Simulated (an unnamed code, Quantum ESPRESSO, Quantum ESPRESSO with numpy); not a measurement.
# KAgCl2 (invented, started as alpha-NaFeO2): band edges in two programs, part 3 of 5

Wanted: the same band-edge quantities of KAgCl2 (invented, started as alpha-NaFeO2) from two programs at one cell.

Quantum ESPRESSO 7.5 and the unnamed code; DFT PBE, scalar-relativistic, plane waves, GBRV ultrasoft pseudopotentials (the session's first sound run).

So far, gap on the ground-state mesh (eV): step 2 (ground state, Quantum ESPRESSO) 2.55.

## (4) Effective masses, Quantum ESPRESSO

The curvature is taken from levels at small steps around each extremum, in 13 directions and at two step lengths.

bands.in

```
&CONTROL
  verbosity = 'high'
  calculation = 'bands'
  prefix      = 'x'
  outdir      = './tmp'
  pseudo_dir  = './pseudo'
/
&SYSTEM
  nbnd = 31
  ibrav       = 0
  nat         = 4
  ntyp        = 3
  ecutwfc     = 40.0
  ecutrho     = 240.0
  occupations = 'fixed'
/
&ELECTRONS
  diago_full_acc = .true.
  diago_thr_init = 1.0d-9
  conv_thr         = 1.0d-12
  mixing_beta      = 0.7
  electron_maxstep = 100
/
ATOMIC_SPECIES
 K      39.0983  K.upf
 Ag    107.8682  Ag.upf
 Cl     35.4500  Cl.upf
CELL_PARAMETERS angstrom
     2.115477599    1.221371561    6.713040759
    -2.115477599    1.221371561    6.713040759
     0.000000000   -2.442743122    6.713040759
ATOMIC_POSITIONS crystal
 K      0.000000000   0.000000000   0.000000000
 Ag     0.500000000   0.500000000   0.500000000
 Cl     0.238412762   0.238412762   0.238412762
 Cl     0.761587238   0.761587238   0.761587238
K_POINTS crystal
 159
   0.000000000  0.000000000  0.000000000 1
   0.002693510 -0.002693510  0.000000000 1
   0.001555099  0.001555099 -0.003110197 1
   0.008547309  0.008547309  0.008547309 1
   0.003004220 -0.000804978 -0.002199241 1
   0.000804978 -0.003004220  0.002199241 1
   0.007948459  0.004139261  0.006043860 1
  -0.004139261 -0.007948459 -0.006043860 1
      [... 151 more points cut here ...]
```

Started as:

```
> OMP_NUM_THREADS=1 mpirun -n 4 pw.x -nk 4 -in bands.in > bands.out
```

Output:

```text
[banner, memory and clock lines left out]
Program PWSCF v.7.5

     Atomic positions and unit cell read from directory:
     ./tmp/x.save/

     Message from routine setup:
     using ibrav=0 with symmetry is DISCOURAGED, use correct ibrav instead

     G-vector sticks info

     bravais-lattice index     =            0
     lattice parameter (alat)  =      13.4996  a.u.
     unit-cell volume          =     702.3011 (a.u.)^3
     number of atoms/cell      =            4
     number of atomic types    =            3
     number of electrons       =        42.00
     number of Kohn-Sham states=           31
     kinetic-energy cutoff     =      40.0000  Ry
     charge density cutoff     =     240.0000  Ry
     Exchange-correlation=  SLA  PW   PBX  PBC
                           (   1   4   3   4   0   0   0)

     celldm(1)=  13.499565  celldm(2)=   0.000000  celldm(3)=   0.000000
     celldm(4)=   0.000000  celldm(5)=   0.000000  celldm(6)=   0.000000

     crystal axes: (cart. coord. in units of alat)
               a(1) = (   0.296133   0.170973   0.939720 )
               a(2) = (  -0.296133   0.170973   0.939720 )
               a(3) = (   0.000000  -0.341945   0.939720 )

     reciprocal axes: (cart. coord. in units 2 pi/alat)
               b(1) = (  1.688428  0.974814  0.354716 )
               b(2) = ( -1.688428  0.974814  0.354716 )
               b(3) = (  0.000000 -1.949628  0.354716 )

     PseudoPot. # 1 for K  read from file:
     ./pseudo/K.upf
     Pseudo is Ultrasoft + core correction, Zval =  9.0
     Using radial grid of  841 points,  6 beta functions with:
                l(1) =   0
                l(2) =   0
                l(3) =   1
                l(4) =   1
                l(5) =   2
                l(6) =   2
     Q(r) pseudized with  6 coefficients,  rinner =    1.500   1.500   1.500
                                                       1.500   1.500

     PseudoPot. # 2 for Ag read from file:
     ./pseudo/Ag.upf
     Pseudo is Ultrasoft + core correction, Zval = 19.0
     Using radial grid of  887 points,  6 beta functions with:
                l(1) =   0
                l(2) =   0
                l(3) =   1
                l(4) =   1
                l(5) =   2
                l(6) =   2
     Q(r) pseudized with  6 coefficients,  rinner =    1.300   1.300   1.300
                                                       1.300   1.300

     PseudoPot. # 3 for Cl read from file:
     ./pseudo/Cl.upf
     Pseudo is Ultrasoft + core correction, Zval =  7.0
     Using radial grid of  909 points,  6 beta functions with:
                l(1) =   0
                l(2) =   0
                l(3) =   1
                l(4) =   1
                l(5) =   2
                l(6) =   2
     Q(r) pseudized with  8 coefficients,  rinner =    1.300   1.300   1.300
                                                       1.300   1.300

     atomic species   valence    mass     pseudopotential
     K                 9.00    39.09830     K ( 1.00)
     Ag               19.00   107.86820     Ag( 1.00)
     Cl                7.00    35.45000     Cl( 1.00)

     12 Sym. Ops., with inversion, found

   Cartesian axes

     site n.     atom                  positions (alat units)
         1        K      tau(   1) = (   0.0000000   0.0000000   0.0000000  )
         2        Ag     tau(   2) = (   0.0000000   0.0000000   1.4095797  )
         3        Cl     tau(   3) = (   0.0000000   0.0000000   0.6721236  )
         4        Cl     tau(   4) = (  -0.0000000   0.0000000   2.1470358  )

   Crystallographic axes

     site n.     atom                  positions (cryst. coord.)
         1        K      tau(   1) = (  0.0000000  0.0000000  0.0000000  )
         2        Ag     tau(   2) = (  0.5000000  0.5000000  0.5000000  )
         3        Cl     tau(   3) = (  0.2384128  0.2384128  0.2384128  )
         4        Cl     tau(   4) = (  0.7615872  0.7615872  0.7615872  )

     number of k points=   159
                       cart. coord. in units 2pi/alat
        k(    1) = (   0.0000000   0.0000000   0.0000000), wk =   0.0125786
        k(    2) = (   0.0090956  -0.0000000  -0.0000000), wk =   0.0125786
        k(    3) = (   0.0000000   0.0090956   0.0000000), wk =   0.0125786
        k(    4) = (  -0.0000000   0.0000000   0.0090956), wk =   0.0125786
        k(    5) = (   0.0064316   0.0064316   0.0000000), wk =   0.0125786
        k(    6) = (   0.0064316  -0.0064316  -0.0000000), wk =   0.0125786
        [...]

                       cryst. coord.
        k(    1) = (   0.0000000   0.0000000   0.0000000), wk =   0.0125786
        k(    2) = (   0.0026935  -0.0026935  -0.0000000), wk =   0.0125786
        k(    3) = (   0.0015551   0.0015551  -0.0031102), wk =   0.0125786
        k(    4) = (   0.0085473   0.0085473   0.0085473), wk =   0.0125786
        k(    5) = (   0.0030042  -0.0008050  -0.0021992), wk =   0.0125786
        k(    6) = (   0.0008050  -0.0030042   0.0021992), wk =   0.0125786
        [...]

     Dense  grid:    44127 G-vectors     FFT dimensions: (  72,  72,  72)

     Smooth grid:    23967 G-vectors     FFT dimensions: (  60,  60,  60)

     The potential is recalculated from file :
     ./tmp/x.save/charge-density

     negative rho (up, down):  2.952E-02 0.000E+00
     Starting wfcs are   29 randomized atomic wfcs +    2 random wfcs

     Band Structure Calculation
     Davidson diagonalization with overlap

     Computing kpt #:     1  of    40 on this pool

     Computing kpt #:     2  of    40 on this pool

     Computing kpt #:     3  of    40 on this pool

     Computing kpt #:     4  of    40 on this pool

     Computing kpt #:     5  of    40 on this pool

     Computing kpt #:     6  of    40 on this pool

     Computing kpt #:     7  of    40 on this pool

     Computing kpt #:     8  of    40 on this pool

     Computing kpt #:     9  of    40 on this pool

     Computing kpt #:    10  of    40 on this pool

     Computing kpt #:    11  of    40 on this pool

     Computing kpt #:    12  of    40 on this pool

     Computing kpt #:    13  of    40 on this pool

     Computing kpt #:    14  of    40 on this pool

     Computing kpt #:    15  of    40 on this pool

     Computing kpt #:    16  of    40 on this pool

[...]
Computing kpt #:    33  of    40 on this pool

     Computing kpt #:    34  of    40 on this pool

     Computing kpt #:    35  of    40 on this pool

     Computing kpt #:    36  of    40 on this pool

     Computing kpt #:    37  of    40 on this pool

     Computing kpt #:    38  of    40 on this pool

     Computing kpt #:    39  of    40 on this pool

     Computing kpt #:    40  of    40 on this pool

     ethr =  1.00E-09,  avg # of iterations = 57.3

     End of band structure calculation

          k = 0.0000 0.0000 0.0000 (  2953 PWs)   bands (ev):

   -84.6288 -48.1764 -48.1351 -48.1351 -24.1471  -9.4824  -9.3508  -7.6033
    -7.6033  -7.4166   1.0159   1.4598   1.4598   2.8731   2.8731   2.9172
     2.9172   3.0965   3.1909   4.3078   4.3078   6.9689   9.7801  11.0901
    12.2628  12.2628  12.9202  12.9202  13.4489  13.4489  13.8002

          k = 0.0091-0.0000-0.0000 (  2957 PWs)   bands (ev):

   -84.6288 -48.1764 -48.1351 -48.1351 -24.1471  -9.4824  -9.3507  -7.6034
    -7.6033  -7.4167   1.0160   1.4598   1.4598   2.8708   2.8708   2.9187
     2.9193   3.0964   3.1912   4.3077   4.3078   6.9695   9.7805  11.0902
    12.2625  12.2630  12.9178  12.9204  13.4492  13.4493  13.8021

          k = 0.0000 0.0091 0.0000 (  2959 PWs)   bands (ev):

   -84.6288 -48.1765 -48.1351 -48.1351 -24.1471  -9.4824  -9.3507  -7.6034
    -7.6034  -7.4167   1.0160   1.4598   1.4598   2.8708   2.8708   2.9187
     2.9193   3.0964   3.1912   4.3077   4.3078   6.9695   9.7805  11.0902
    12.2625  12.2630  12.9178  12.9204  13.4492  13.4493  13.8021

          k =-0.0000 0.0000 0.0091 (  2959 PWs)   bands (ev):

   -84.6288 -48.1765 -48.1351 -48.1351 -24.1471  -9.4826  -9.3506  -7.6034
    -7.6034  -7.4167   1.0160   1.4598   1.4598   2.8730   2.8730   2.9171
     2.9171   3.0959   3.1911   4.3079   4.3079   6.9694   9.7798  11.0897
    12.2628  12.2628  12.9184  12.9184  13.4513  13.4513  13.8006

     [... levels at further points cut ...]
          k = 0.0525 0.9223-0.2299 (  2998 PWs)   bands (ev):

   -84.6288 -48.1763 -48.1362 -48.1356 -24.1343  -9.3580  -9.2490  -7.6675
    -7.6458  -7.5371   1.1056   1.5891   1.6708   1.8683   2.2831   2.3606
     2.9043   3.0370   3.1498   4.1039   4.3246   9.0499  10.0372  11.2847
    12.2609  13.0711  13.1795  13.4170  13.7609  14.2701  15.1935

     XML data file, pseudopotentials, collected wavefunctions
```

Numbers from this step:

| Quantity | Value |
| --- | --- |
| gap | 2.553 eV |
| least direct gap at the extrema | 2.661 eV |

Principal masses from central differences at 0.008 and 0.03 1/Å; none where several bands meet, where no mass tensor could be fitted or where the gap at the point is too small for a parabola; 0.04 and 0.08 1/Å away from Γ, extrapolated to zero step, since the plane-wave count jumps with k. Band extrema:

```csv
band,point,k1,k2,k3,valleys in the zone,degeneracy,E - E_VBM (eV),direct gap there (eV),m1 (m_e),m2 (m_e),m3 (m_e),DOS mass of one valley (m_e),conductivity mass (m_e),non-parabolicity (1/eV)
conduction,Γ,0,0,0,1,1,2.553,2.661,0.378,0.378,0.432,0.395,0.395,-
valence,T,-0.5,-0.5,0.5,1,2,0,3.525,-,-,-,-,-,-
valence,L,0,0,0.5,3,1,-0.0791,4.731,1.03,3.44,26.7,4.55,2.3,-
```

Cartesian directions of the cell. Directional masses, by row:

| band | point | branch from the edge | offset from the edge (eV) | m along 100 (m_e) | m along 010 (m_e) | m along 001 (m_e) | m along 110 (m_e) | m along 101 (m_e) | m along 011 (m_e) | m along 111 (m_e) |
| --- | --- | --- | --- | --- | --- | --- | --- | --- | --- | --- |
| conduction | Γ | 1 | 0 | 0.378 | 0.378 | 0.432 | 0.378 | 0.403 | 0.403 | 0.395 |
| valence | T | 1 | 0 | 2.71 | 2.68 | 3.33 | 2.69 | 3.45 | 1.97 | 4.46 |
| valence | T | 2 | 0 | 0.678 | 0.678 | 3.33 | 0.679 | 1.07 | 1.39 | 0.827 |
| valence | L | 1 | 0 | 1.03 | 5.31 | 7.15 | 1.72 | 1.79 | 3.48 | 1.93 |

The refined gap is 2.553 eV, within a few meV of the value on the ground-state mesh.

## (5) Transport from the interpolated bands, Quantum ESPRESSO

The bands are interpolated by star functions and summed on a fine mesh. With rigid bands and one relaxation time τ, the Seebeck coefficient is free of τ and the conductivities scale with it.

This step: DFT PBE, scalar-relativistic, plane waves, GBRV ultrasoft pseudopotentials (Quantum ESPRESSO with numpy post-processing).

This step gave:

| Quantity | Value |
| --- | --- |
| hole density-of-states mass at 300 K | 5.26 m_e, all valleys |
| electron density-of-states mass at 300 K | 0.402 m_e, all valleys; rough where light |
| gap used | 2.553 eV |

Mean of the diagonal. Seebeck coefficient against n-type doping:

| n-type doping (cm^-3) | 300 K (μV/K) | 600 K (μV/K) | 900 K (μV/K) |
| --- | --- | --- | --- |
| 1.0e17 | -573 | -664 | -718 |
| 1.0e18 | -376 | -466 | -520 |
| 3.0e18 | -283 | -372 | -426 |
| 1.0e19 | -188 | -272 | -324 |
| 3.0e19 | -113 | -185 | -234 |
| 1.0e20 | -56.2 | -105 | -145 |
| 3.0e20 | -28.3 | -55.9 | -81.7 |
| 1.0e21 | -13 | -25.1 | -36.9 |

Mean of the diagonal. Table of Seebeck coefficient by p-type doping:

| p-type doping (cm^-3) | 300 K (μV/K) | 600 K (μV/K) | 900 K (μV/K) |
| --- | --- | --- | --- |
| 1.0e17 | 919 | 1030 | 1071 |
| 1.0e18 | 721 | 831 | 873 |
| 3.0e18 | 626 | 736 | 778 |
| 1.0e19 | 523 | 633 | 674 |
| 3.0e19 | 429 | 538 | 580 |
| 1.0e20 | 329 | 435 | 476 |
| 3.0e20 | 243 | 342 | 382 |
| 1.0e21 | 163 | 243 | 279 |

Settings: bands on 12×12×12 points, 1084 star functions (5 a point), sums on 81×81×81; no shift of the gap.

## (6) Deformation potentials, Quantum ESPRESSO

Levels of different cells share no zero. Differences between bands need none; single edges are taken against the potential at the nuclei and a deep semicore band.

Numbers from this step:

- modulus for uniform scaling (Voigt): 28.3 GPa
- conduction volume potential: -2.754 eV, from the deepest semicore band
- valence volume potential: -1.523 eV, from the deepest semicore band
- bulk modulus: 28 GPa
- volume deformation potential of the gap: -1.232 eV, dE_gap/dlnV
- pressure coefficient of the gap: 41.6 meV/GPa

Central differences at +-0.01; hydro per unit volume strain; mean over a degenerate set; potential at the nuclei: smooth potential under a Gaussian of 0.2 Å, mean over atoms; neither reference gives absolute potentials. Deformation, by row:

| strain | band | point | kx (Å⁻¹) | ky (Å⁻¹) | kz (Å⁻¹) | dE/d(strain), from the electrostatic potential at the nuclei (eV) | the same from the deepest semicore band (eV) | lowest branch less the mean (eV) | highest branch less the mean (eV) |
| --- | --- | --- | --- | --- | --- | --- | --- | --- | --- |
| hydro | conduction | Γ | 0 | 0 | 0 | -2.735 | -2.754 | - | - |
| hydro | valence | T | 0 | 0 | -0.468 | -1.503 | -1.523 | 0 | 0 |
| zz | conduction | Γ | 0 | 0 | 0 | -1.721 | -3.05 | - | - |
| zz | valence | T | 0 | 0 | -0.468 | -0.95 | -2.279 | 0 | 0 |

One per cent more volume, by uniform scaling, moves the gap of 2.55 eV by -12 meV.

(Continued in part 4 of 5.)

[Launcher and loader lines and one remark on files are left out of these logs.]

[Logs are printed without paths, hosts, clocks, repeated set-up lines and the standing remarks that a program may print on its own settings, such as how far it seeks lower states.]

[Hosts, paths, dates, database ids (printed as entryN), source tags and the programs' standing remarks are cut or masked in the printed files.]
